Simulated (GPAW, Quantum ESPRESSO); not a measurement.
# O K ELNES/XANES of Ga2O3 (C2/m) from DFT

Do two independent programs agree on the O K edge of Ga2O3 (C2/m)? The same cell and functional are run with XSpectra and with GPAW.

Calculated with Quantum ESPRESSO 7.5; core-hole supercells, plane-wave PAW PBE (first program; GPAW 26.7.0 follows as the second).

Most raw output is cut from this account.

## (1) Set-up

It takes space group C2/m (No. 12, monoclinic). The conventional cell has a = 12.214 Å, b = 3.037 Å, c = 5.798 Å, α = 90.00°, β = 103.83°, γ = 90.00°. Nearest to Ga lie 6 O at 1.94 to 2.07 Å. Nearest to Ga lie 4 O at 1.83 to 1.86 Å. Nearest to O lie 3 Ga at 1.83 to 1.94 Å. O has 4 Ga at 1.86 to 2.07 Å nearest. Nearest to O lie 3 Ga at 1.83 to 1.94 Å. Farther neighbours and most contacts between anions are not listed.

## (2) Ground state of the crystal (Quantum ESPRESSO)

The ground state comes first: it tells whether the system has a gap, which decides how the excited electron is treated.

The PAW data sets are made with ld1.x, with reconstruction data.

scf.in

```
&control
   calculation='scf', prefix='x', pseudo_dir='../pp', outdir='tmp', tprnfor=.true.
/
&system
   ibrav=0, nat=10, ntyp=3, nbnd=54
   ecutwfc=50, ecutrho=360
   occupations='smearing', smearing='mv', degauss=0.015
/
&electrons
   conv_thr=1.0e-07, electron_maxstep=120
   mixing_beta=0.5
/
ATOMIC_SPECIES
Ga 1.0 Ga.pbe-dnl-kjpaw.UPF
O3 1.0 O.pbe-n-kjpaw.UPF
O 1.0 O.pbe-n-kjpaw.UPF
CELL_PARAMETERS angstrom
  6.10700000 -1.51855000 0.00000000
  6.10700000 1.51855000 0.00000000
  -1.38598890 0.00000000 5.63000874
ATOMIC_POSITIONS crystal
Ga   0.34134000 0.34134000 0.68598000
Ga   0.65866000 0.65866000 0.31402000
Ga   0.90950000 0.90950000 0.20540000
Ga   0.09050000 0.09050000 0.79460000
O3   0.50410000 0.50410000 0.74340000
O    0.49590000 0.49590000 0.25660000
O    0.82670000 0.82670000 0.43680000
O    0.17330000 0.17330000 0.56320000
O    0.83550000 0.83550000 0.89020000
O    0.16450000 0.16450000 0.10980000
K_POINTS automatic
9 9 5 0 0 0
```

Launch:

```bash
> OMP_NUM_THREADS=1 mpirun --oversubscribe --bind-to none -np 4 pw.x -nk 4 -in scf.in > scf.out
```

Run time: 4.7 min. Hardware: 4 MPI ranks of Arm Neoverse V1, shared host; peak memory 0.28 GiB; 19 min of CPU time.

Absorbing atoms carry a label of their own (element plus a letter or digit), as the spectrum program needs them as separate species.

The mesh shows a gap of 2.43 eV, so the hole is first treated in a charged cell, without the excited electron.

## (3) Spectrum without a core hole, O atom 5 (Quantum ESPRESSO)

This cheap baseline ignores the attraction of the hole: it shows the absorber's empty states as they are in the ground state.

The absorber has 2 Ga at 1.83 Å and 1 Ga at 1.94 Å (distorted trigonal planar, site symmetry m).

xspectra.in

```
&input_xspectra
   calculation='xanes_dipole', edge='K'
   prefix='x', outdir='tmp', xiabs=2, xe0=9.4881
   xonly_plot=.false., x_save_file='xanes.sav'
   xniter=3000, xcheck_conv=20, xerror=0.005
   xcoordcrys=.false., xepsilon(1)=1, xepsilon(2)=0, xepsilon(3)=0
/
&plot
   xnepoint=413, xemin=-10, xemax=45, terminator=.true., cut_occ_states=.true.
   xgamma=0.4
/
&pseudos
   filecore='../O.wfc'
/
&cut_occ
   cut_desmooth=0.1, cut_stepl=0.05, cut_stepu=0.05, cut_ierror=1e-5
/
8 8 4 0 0 0
```

Launch:

```bash
> OMP_NUM_THREADS=1 mpirun --oversubscribe --bind-to none -np 4 xspectra.x -nk 4 -in xspectra.in > xspectra.out
```

Wall time 7.9 min (4 MPI ranks); peak memory 0.14 GiB; 32 min of CPU time.

The O K spectrum, O atom 5, no core hole (energy from the lowest empty level; intensity scaled to a mean of 1 over the first 20 eV; the points at xe0, where the cut of filled states can leave a spike, are interpolated; polarised curves are means over the symmetry-equivalent atoms):

```
E (eV)  isotropic  ε ∥ x  ε ∥ y  ε ∥ z
 -2.00       0.03   0.04   0.03   0.02
 -1.25       0.04   0.05   0.04   0.02
 -0.50       0.05   0.06   0.05   0.03
  0.25       0.07   0.09   0.08   0.04
  1.00       0.13   0.16   0.14   0.08
  1.75       0.21   0.28   0.22   0.13
  2.50       0.39   0.53   0.41   0.22
  3.25       0.68   1.07   0.67   0.31
  4.00       1.01   1.42   1.23   0.38
  4.75       1.25   1.91   1.44   0.39
  5.50       1.44   1.93   1.80   0.59
  6.25       1.63   1.34   2.54   1.02
  7.00       1.67   1.66   2.12   1.23
  7.75       1.62   1.49   2.14   1.22
  8.50       1.46   1.23   2.10   1.05
  9.25       1.70   1.61   2.08   1.41
 10.00       1.92   2.39   1.82   1.57
 10.75       2.30   3.09   2.01   1.79
 11.50       1.53   1.73   1.29   1.56
 12.25       0.94   0.95   0.80   1.06
 13.00       0.98   1.01   0.81   1.11
 13.75       0.85   0.78   0.81   0.95
 14.50       0.66   0.61   0.62   0.75
 15.25       0.64   0.63   0.60   0.68
 16.00       0.75   0.81   0.68   0.75
 16.75       0.70   0.74   0.60   0.76
 17.50       0.61   0.55   0.47   0.80
 18.25       0.54   0.55   0.46   0.61
 19.00       0.53   0.55   0.49   0.54
 19.75       0.47   0.44   0.48   0.48
 20.50       0.44   0.40   0.52   0.41
 21.25       0.41   0.35   0.47   0.40
 22.00       0.46   0.43   0.50   0.44
 22.75       0.47   0.41   0.55   0.45
 23.50       0.45   0.40   0.53   0.42
 24.25       0.44   0.39   0.49   0.43
 25.00       0.42   0.33   0.48   0.46
 25.75       0.50   0.33   0.62   0.53
 26.50       0.53   0.43   0.63   0.53
 27.25       0.63   0.50   0.79   0.61
 28.00       0.65   0.57   0.81   0.58
 28.75       0.81   0.72   1.05   0.68
 29.50       1.07   0.92   1.45   0.84
 30.25       1.30   1.36   1.50   1.03
 31.00       1.43   1.59   1.38   1.31
 31.75       1.21   1.52   0.79   1.32
```

Main maxima below 24 eV (height): 5.3 eV (1.46), 6.5 eV (1.72), 7.5 eV (1.72), 9.1 eV (1.72), 10.7 eV (2.31) and 13.2 eV (0.99). A K edge sees empty p states on the absorber.

## (4) Another broadening

The final state's lifetime shortens with energy, so measured features broaden above the edge; the saved Lanczos coefficients are redrawn with a width that grows.

xspectra_plot.in

```
&input_xspectra
   calculation='xanes_dipole', edge='K'
   prefix='x', outdir='tmp', xiabs=2, xe0=9.4881
   xonly_plot=.true., x_save_file='xanes.sav'
   xniter=3000, xcheck_conv=20, xerror=0.005
   xcoordcrys=.false., xepsilon(1)=1, xepsilon(2)=0, xepsilon(3)=0
/
&plot
   xnepoint=413, xemin=-10, xemax=45, terminator=.true., cut_occ_states=.true.
   gamma_mode='variable', gamma_energy(1)=4, gamma_energy(2)=25, gamma_value(1)=0.3, gamma_value(2)=2.5
/
&pseudos
   filecore='../O.wfc'
/
&cut_occ
   cut_desmooth=0.1, cut_stepl=0.05, cut_stepu=0.05, cut_ierror=1e-5
/
8 8 4 0 0 0
```

Launch:

```bash
> OMP_NUM_THREADS=1 xspectra.x -in xspectra_plot.in > xspectra_plot.out
```

Run time: 11 s. Hardware: 1 MPI rank; peak memory 0.05 GiB.

With a Lorentzian half width 0.3 eV up to 4 eV, rising linearly to 2.5 eV at 25 eV (counted from xe0, 1.2 eV below the zero used here), the maxima are 6.8 eV (1.63) and 10.4 eV (1.76).

## (5) Reference energy of the supercell (Quantum ESPRESSO)

The photon energy needs a difference of total energies, so the cell and mesh of the coming hole run are first run without a hole.

scf.in

```
&control
   calculation='scf', prefix='x', pseudo_dir='../pp', outdir='tmp', tprnfor=.true.
/
&system
   ibrav=0, nat=30, ntyp=2, nbnd=136
   ecutwfc=50, ecutrho=360
   occupations='fixed'
/
&electrons
   conv_thr=3.0e-07, electron_maxstep=120
   mixing_beta=0.5
/
ATOMIC_SPECIES
Ga 1.0 Ga.pbe-dnl-kjpaw.UPF
O 1.0 O.pbe-n-kjpaw.UPF
CELL_PARAMETERS angstrom
  1.38598890 -3.03710000 -5.63000874
  -4.72101110 1.51855000 -5.63000874
  6.10700000 4.55565000 0.00000000
ATOMIC_POSITIONS crystal
Ga   0.88402000 0.43000000 0.11268000
Ga   0.55068667 0.76333333 0.44601333
Ga   0.21735333 0.09666667 0.77934667
Ga   0.44931333 0.23666667 0.55398667
Ga   0.11598000 0.57000000 0.88732000
Ga   0.78264667 0.90333333 0.22065333
Ga   0.77256667 0.02203333 0.84103333
Ga   0.43923333 0.35536667 0.17436667
[... 18 atom lines left out ...]
O    0.57536667 0.53443333 0.20543333
O    0.09130000 0.79890000 0.12790000
O    0.75796667 0.13223333 0.46123333
O    0.42463333 0.46556667 0.79456667
K_POINTS automatic
3 3 3 0 0 0
```

Launch:

```bash
> OMP_NUM_THREADS=1 mpirun --oversubscribe --bind-to none -np 4 pw.x -nk 4 -in scf.in > scf.out
```

Elapsed: 8.4 min, on 4 MPI ranks; peak memory 0.55 GiB; 33 min of CPU time.

Reference energy: -671681.665 eV with the cores included.

## (6) The atom with a core hole (Quantum ESPRESSO)

The final state has one core electron fewer, so a PAW data set is made for an atom with that hole.

O.pbe-n-kjpaw-1sch.ld1.in

```
&input
   title='O', zed=8., rel=1, iswitch=3, dft='PBE',
   config='1s1 2s2 2p5'
/
&inputp
   file_pseudopw='O.pbe-n-kjpaw-1sch.UPF', author='',
   lpaw=.true.,
   pseudotype=3,
   lloc=-1,
   rcloc=1.1,
   which_augfun='PSQ',
   rmatch_augfun_nc=.true.,
   nlcc=.true.,
   new_core_ps=.true.,
   rcore=0.7,
   tm=.true.,
   zval=7,
   lgipaw_reconstruction=.true., use_paw_as_gipaw=.true.
/
4
2S  1  0  2.00  0.00  1.00  1.30  0.0
2S  1  0  0.00  1.00  1.00  1.30  0.0
2P  2  1  5.00  0.00  0.90  1.35  0.0
2P  2  1  0.00  0.05  0.90  1.35  0.0
```

Launch:

```bash
> ld1.x < O.pbe-n-kjpaw-1sch.ld1.in > O.pbe-n-kjpaw-1sch.ld1.out
```

Run time: 0.67 s. Hardware: 1 MPI rank; peak memory 0.12 GiB.

Removing the core electron and adding it to the valence shell costs the free atom 534.9 eV.

## (7) Supercell with FCH, O atom 5 (Quantum ESPRESSO)

The holes are 6.5 Å apart. The excited electron is left out and a uniform background balances the charge.

scf.in: that of step 5 with these lines changed.

```diff
@@ -4,5 +4,6 @@
 &system
-   ibrav=0, nat=30, ntyp=2, nbnd=136
+   ibrav=0, nat=30, ntyp=3, nbnd=136
    ecutwfc=50, ecutrho=360
    occupations='fixed'
+   tot_charge=1
 /
@@ -14,2 +15,3 @@
 Ga 1.0 Ga.pbe-dnl-kjpaw.UPF
+O0 1.0 O.pbe-n-kjpaw-1sch.UPF
 O 1.0 O.pbe-n-kjpaw.UPF
@@ -32,3 +34,3 @@
 Ga   0.89410000 0.31130000 0.49230000
-O    0.00850000 0.24810000 0.25630000
+O0   0.00850000 0.24810000 0.25630000
 O    0.67516667 0.58143333 0.58963333
```

Launch:

```bash
> OMP_NUM_THREADS=1 mpirun --oversubscribe --bind-to none -np 4 pw.x -nk 4 -in scf.in > scf.out
```

Elapsed: 8.1 min, on 4 MPI ranks; peak memory 0.54 GiB.

Energy with the hole: -671153.450 eV, cores included.

## (8) Spectrum with FCH, O atom 5 (Quantum ESPRESSO)

The Lanczos recursion gives the spectrum without computing empty bands; each polarisation needs a run of its own on the full k mesh. xe0 is set between filled and empty states, and states below it are cut. The file of filecore holds the core orbital, taken from the hole-free data set.

xspectra.in: that of step 3 with these lines changed.

```diff
@@ -2,3 +2,3 @@
    calculation='xanes_dipole', edge='K'
-   prefix='x', outdir='tmp', xiabs=2, xe0=9.4881
+   prefix='x', outdir='tmp', xiabs=2, xe0=9.4865
    xonly_plot=.false., x_save_file='xanes.sav'
@@ -17,2 +17,2 @@
 /
-8 8 4 0 0 0
+4 4 3 0 0 0
```

xspectra_1.in, as its differences from xspectra.in of step 8:

```diff
@@ -5,3 +5,3 @@
    xniter=3000, xcheck_conv=20, xerror=0.005
-   xcoordcrys=.false., xepsilon(1)=1, xepsilon(2)=0, xepsilon(3)=0
+   xcoordcrys=.false., xepsilon(1)=0, xepsilon(2)=1, xepsilon(3)=0
 /
```

xspectra_2.in, as its differences from xspectra_1.in of step 8:

```diff
@@ -5,3 +5,3 @@
    xniter=3000, xcheck_conv=20, xerror=0.005
-   xcoordcrys=.false., xepsilon(1)=0, xepsilon(2)=1, xepsilon(3)=0
+   xcoordcrys=.false., xepsilon(1)=0, xepsilon(2)=0, xepsilon(3)=1
 /
```

Launch:

```bash
> OMP_NUM_THREADS=1 mpirun --oversubscribe --bind-to none -np 4 xspectra.x -nk 4 -in xspectra.in > xspectra.out
```

Elapsed: 11 min, on 4 MPI ranks; peak memory 0.29 GiB; 45 min of CPU time.

The O K spectrum, O atom 5, full core hole (charged cell) (energy from the lowest empty level; intensity scaled to a mean of 1 over the first 20 eV; the points at xe0, where the cut of filled states can leave a spike, are interpolated; polarised curves are means over the symmetry-equivalent atoms):

```
E (eV)  isotropic  ε ∥ x  ε ∥ y  ε ∥ z
  -2.0       0.04   0.05   0.05   0.02
  -1.0       0.06   0.08   0.07   0.03
   0.0       0.10   0.14   0.12   0.04
   1.0       0.24   0.37   0.25   0.09
   2.0       0.61   1.02   0.62   0.19
   3.0       1.61   2.36   2.06   0.42
   4.0       2.13   2.68   3.16   0.54
   5.0       1.76   2.11   2.55   0.63
   6.0       1.90   1.39   2.77   1.54
   7.0       1.52   1.51   1.40   1.66
   8.0       1.33   1.32   1.52   1.17
   9.0       1.55   1.77   1.30   1.58
  10.0       1.53   1.98   1.16   1.44
  11.0       1.05   1.05   0.87   1.22
  12.0       0.61   0.53   0.50   0.80
  13.0       0.64   0.62   0.51   0.81
  14.0       0.55   0.46   0.55   0.64
  15.0       0.50   0.49   0.47   0.53
  16.0       0.66   0.67   0.61   0.69
  17.0       0.58   0.55   0.51   0.68
  18.0       0.49   0.46   0.43   0.58
  19.0       0.49   0.49   0.50   0.48
  20.0       0.47   0.41   0.57   0.44
  21.0       0.43   0.37   0.52   0.40
  22.0       0.51   0.45   0.60   0.47
  23.0       0.54   0.45   0.66   0.50
  24.0       0.59   0.49   0.69   0.58
  25.0       0.59   0.45   0.69   0.63
  26.0       0.67   0.54   0.82   0.66
  27.0       0.85   0.71   1.00   0.82
  28.0       1.06   1.01   1.30   0.86
  29.0       1.36   1.38   1.61   1.10
  30.0       1.50   1.82   1.21   1.47
  31.0       1.23   1.41   0.88   1.40
  32.0       0.75   0.84   0.45   0.97
```

Main maxima below 24 eV (height): 3.7 eV (2.22), 6.0 eV (1.90), 9.1 eV (1.56), 10.1 eV (1.53), 13.1 eV (0.65) and 15.9 eV (0.66). 

The hole costs E(hole) − E(ground) = 528.22 eV, and the lowest empty level of the hole cell lies at 10.57 eV, which puts the zero at 538.78 eV. One term is added: -8.91 eV, since the hole is spin-paired here and a spin-polarised one costs that much less in the free atom (computed apart). The photon energy is then 529.87 eV. The functional and the charged cell's background leave an error of a few eV in such absolute values.

## (9) Another broadening

xspectra_plot.in: that of step 4 with these lines changed.

```diff
@@ -2,3 +2,3 @@
    calculation='xanes_dipole', edge='K'
-   prefix='x', outdir='tmp', xiabs=2, xe0=9.4881
+   prefix='x', outdir='tmp', xiabs=2, xe0=9.4865
    xonly_plot=.true., x_save_file='xanes.sav'
@@ -17,2 +17,2 @@
 /
-8 8 4 0 0 0
+4 4 3 0 0 0
```

Launch:

```bash
> OMP_NUM_THREADS=1 xspectra.x -in xspectra_plot.in > xspectra_plot.out
```

Run time: 3.6 s. Hardware: 1 MPI rank; peak memory 0.05 GiB.

With a Lorentzian half width 0.3 eV up to 4 eV, rising linearly to 2.5 eV at 25 eV (counted from xe0, 1.1 eV below the zero used here), the maxima are 3.7 eV (2.25) and 6.0 eV (1.76).

## (10) Supercell with XCH, O atom 5 (Quantum ESPRESSO)

The holes are 6.5 Å apart. The excited electron is kept in the cell, where it fills the lowest empty states and screens the hole.

Changed against the first core-hole run: core hole to XCH.

scf.in: that of step 7 with these lines changed.

```diff
@@ -4,6 +4,5 @@
 &system
-   ibrav=0, nat=30, ntyp=3, nbnd=136
+   ibrav=0, nat=30, ntyp=3, nbnd=164
    ecutwfc=50, ecutrho=360
-   occupations='fixed'
-   tot_charge=1
+   occupations='smearing', smearing='gaussian', degauss=0.003
 /
```

Launch:

```bash
> OMP_NUM_THREADS=1 mpirun --oversubscribe --bind-to none -np 4 pw.x -nk 4 -in scf.in > scf.out
```

It took 7.1 min on 4 MPI ranks; peak memory 0.59 GiB; 28 min of CPU time.

Energy with the hole: -671141.702 eV, cores included.

## (11) Excitation energy, O atom 5 (Quantum ESPRESSO)

With the excited electron kept in the cell the system stays neutral, and the energy difference is an excitation energy by itself. In a small cell that electron takes up a good share of the lowest empty band, or all of one, which shifts the value from the true onset.

The total-energy difference is 539.96 eV. With the free-atom term of -8.91 eV for this edge, the photon energy is 531.05 eV.

## (12) Ground state of the crystal (GPAW)

The second program starts from its own ground state, on the same cell and functional.

scf.py

```python
import numpy as np
from ase import Atoms
from ase.parallel import parprint, paropen
from gpaw import GPAW, PW, FermiDirac, Mixer, MixerDif, setup_paths
from gpaw.test import gen
setup_paths.insert(0, '.')
gen('O', name='nch1s', xcname='PBE', corehole=(1, 0, 0), write_xml=True)
from gpaw.mpi import world
world.barrier()

atoms = Atoms('Ga4O6',
    cell=[[6.107, -1.51855, 0],
     [6.107, 1.51855, 0],
     [-1.3859889, 0, 5.63000874]],
    scaled_positions=[[0.34134, 0.34134, 0.68598],
     [0.65866, 0.65866, 0.31402],
     [0.9095, 0.9095, 0.2054],
     [0.0905, 0.0905, 0.7946],
     [0.5041, 0.5041, 0.7434],
     [0.4959, 0.4959, 0.2566],
     [0.8267, 0.8267, 0.4368],
     [0.1733, 0.1733, 0.5632],
     [0.8355, 0.8355, 0.8902],
     [0.1645, 0.1645, 0.1098]],
    pbc=True)
atoms.calc = calc = GPAW(legacy_gpaw=True, mode=PW(500, force_complex_dtype=True), xc='PBE', setups={4: 'nch1s'},
    kpts={'size': (8, 8, 5), 'gamma': True}, occupations=FermiDirac(0.05),
    charge=0, mixer=Mixer(0.1, 5, 50), maxiter=150,
    convergence={'density': 0.0001, 'eigenstates': 1e-6}, txt='scf.txt')
energy = atoms.get_potential_energy() + calc.get_reference_energy()
ef = calc.get_fermi_level()
out = dict(energy=energy, fermi=ef, forces=atoms.get_forces().tolist())
parprint(f'all-electron energy {energy:.4f} eV, Fermi level {ef:.4f} eV')
ev = np.array([[calc.get_eigenvalues(k, s) for k in range(len(calc.get_ibz_k_points()))] for s in range(calc.get_number_of_spins())])
out['homo'], out['lumo'], out['counts'] = ev[ev < ef].max(), ev[ev > ef].min(), sorted(set((ev < ef).sum((0, 2)).tolist()))
out['filled'] = (ev[:, 0] < ef).sum(1).tolist()
import json
with paropen('out.json', 'w') as f:
    json.dump(out, f)
```

Launch:

```bash
> OMP_NUM_THREADS=1 mpirun -n 4 gpaw python scf.py
```

The mesh shows a gap of 2.40 eV, so the hole is first treated in a charged cell, without the excited electron.

(Part 1 of 3 ends here.)

[Logs are printed without paths, hosts, clocks, repeated set-up lines and the standing remarks that a program may print on its own settings, such as how far it seeks lower states.]

[Hosts, paths, dates, database ids (printed as entryN), source tags and the programs' standing remarks are cut or masked in the printed files.]

[Lists of maxima count a maximum above −3 eV only where it reaches 4 % of the highest in the window and stands out from its surroundings by 2 % of it (1.5 % where it reaches 55 %); shoulders and weaker maxima are passed over, and of the rest the first, up to two pre-edge ones and the few strongest are named.]
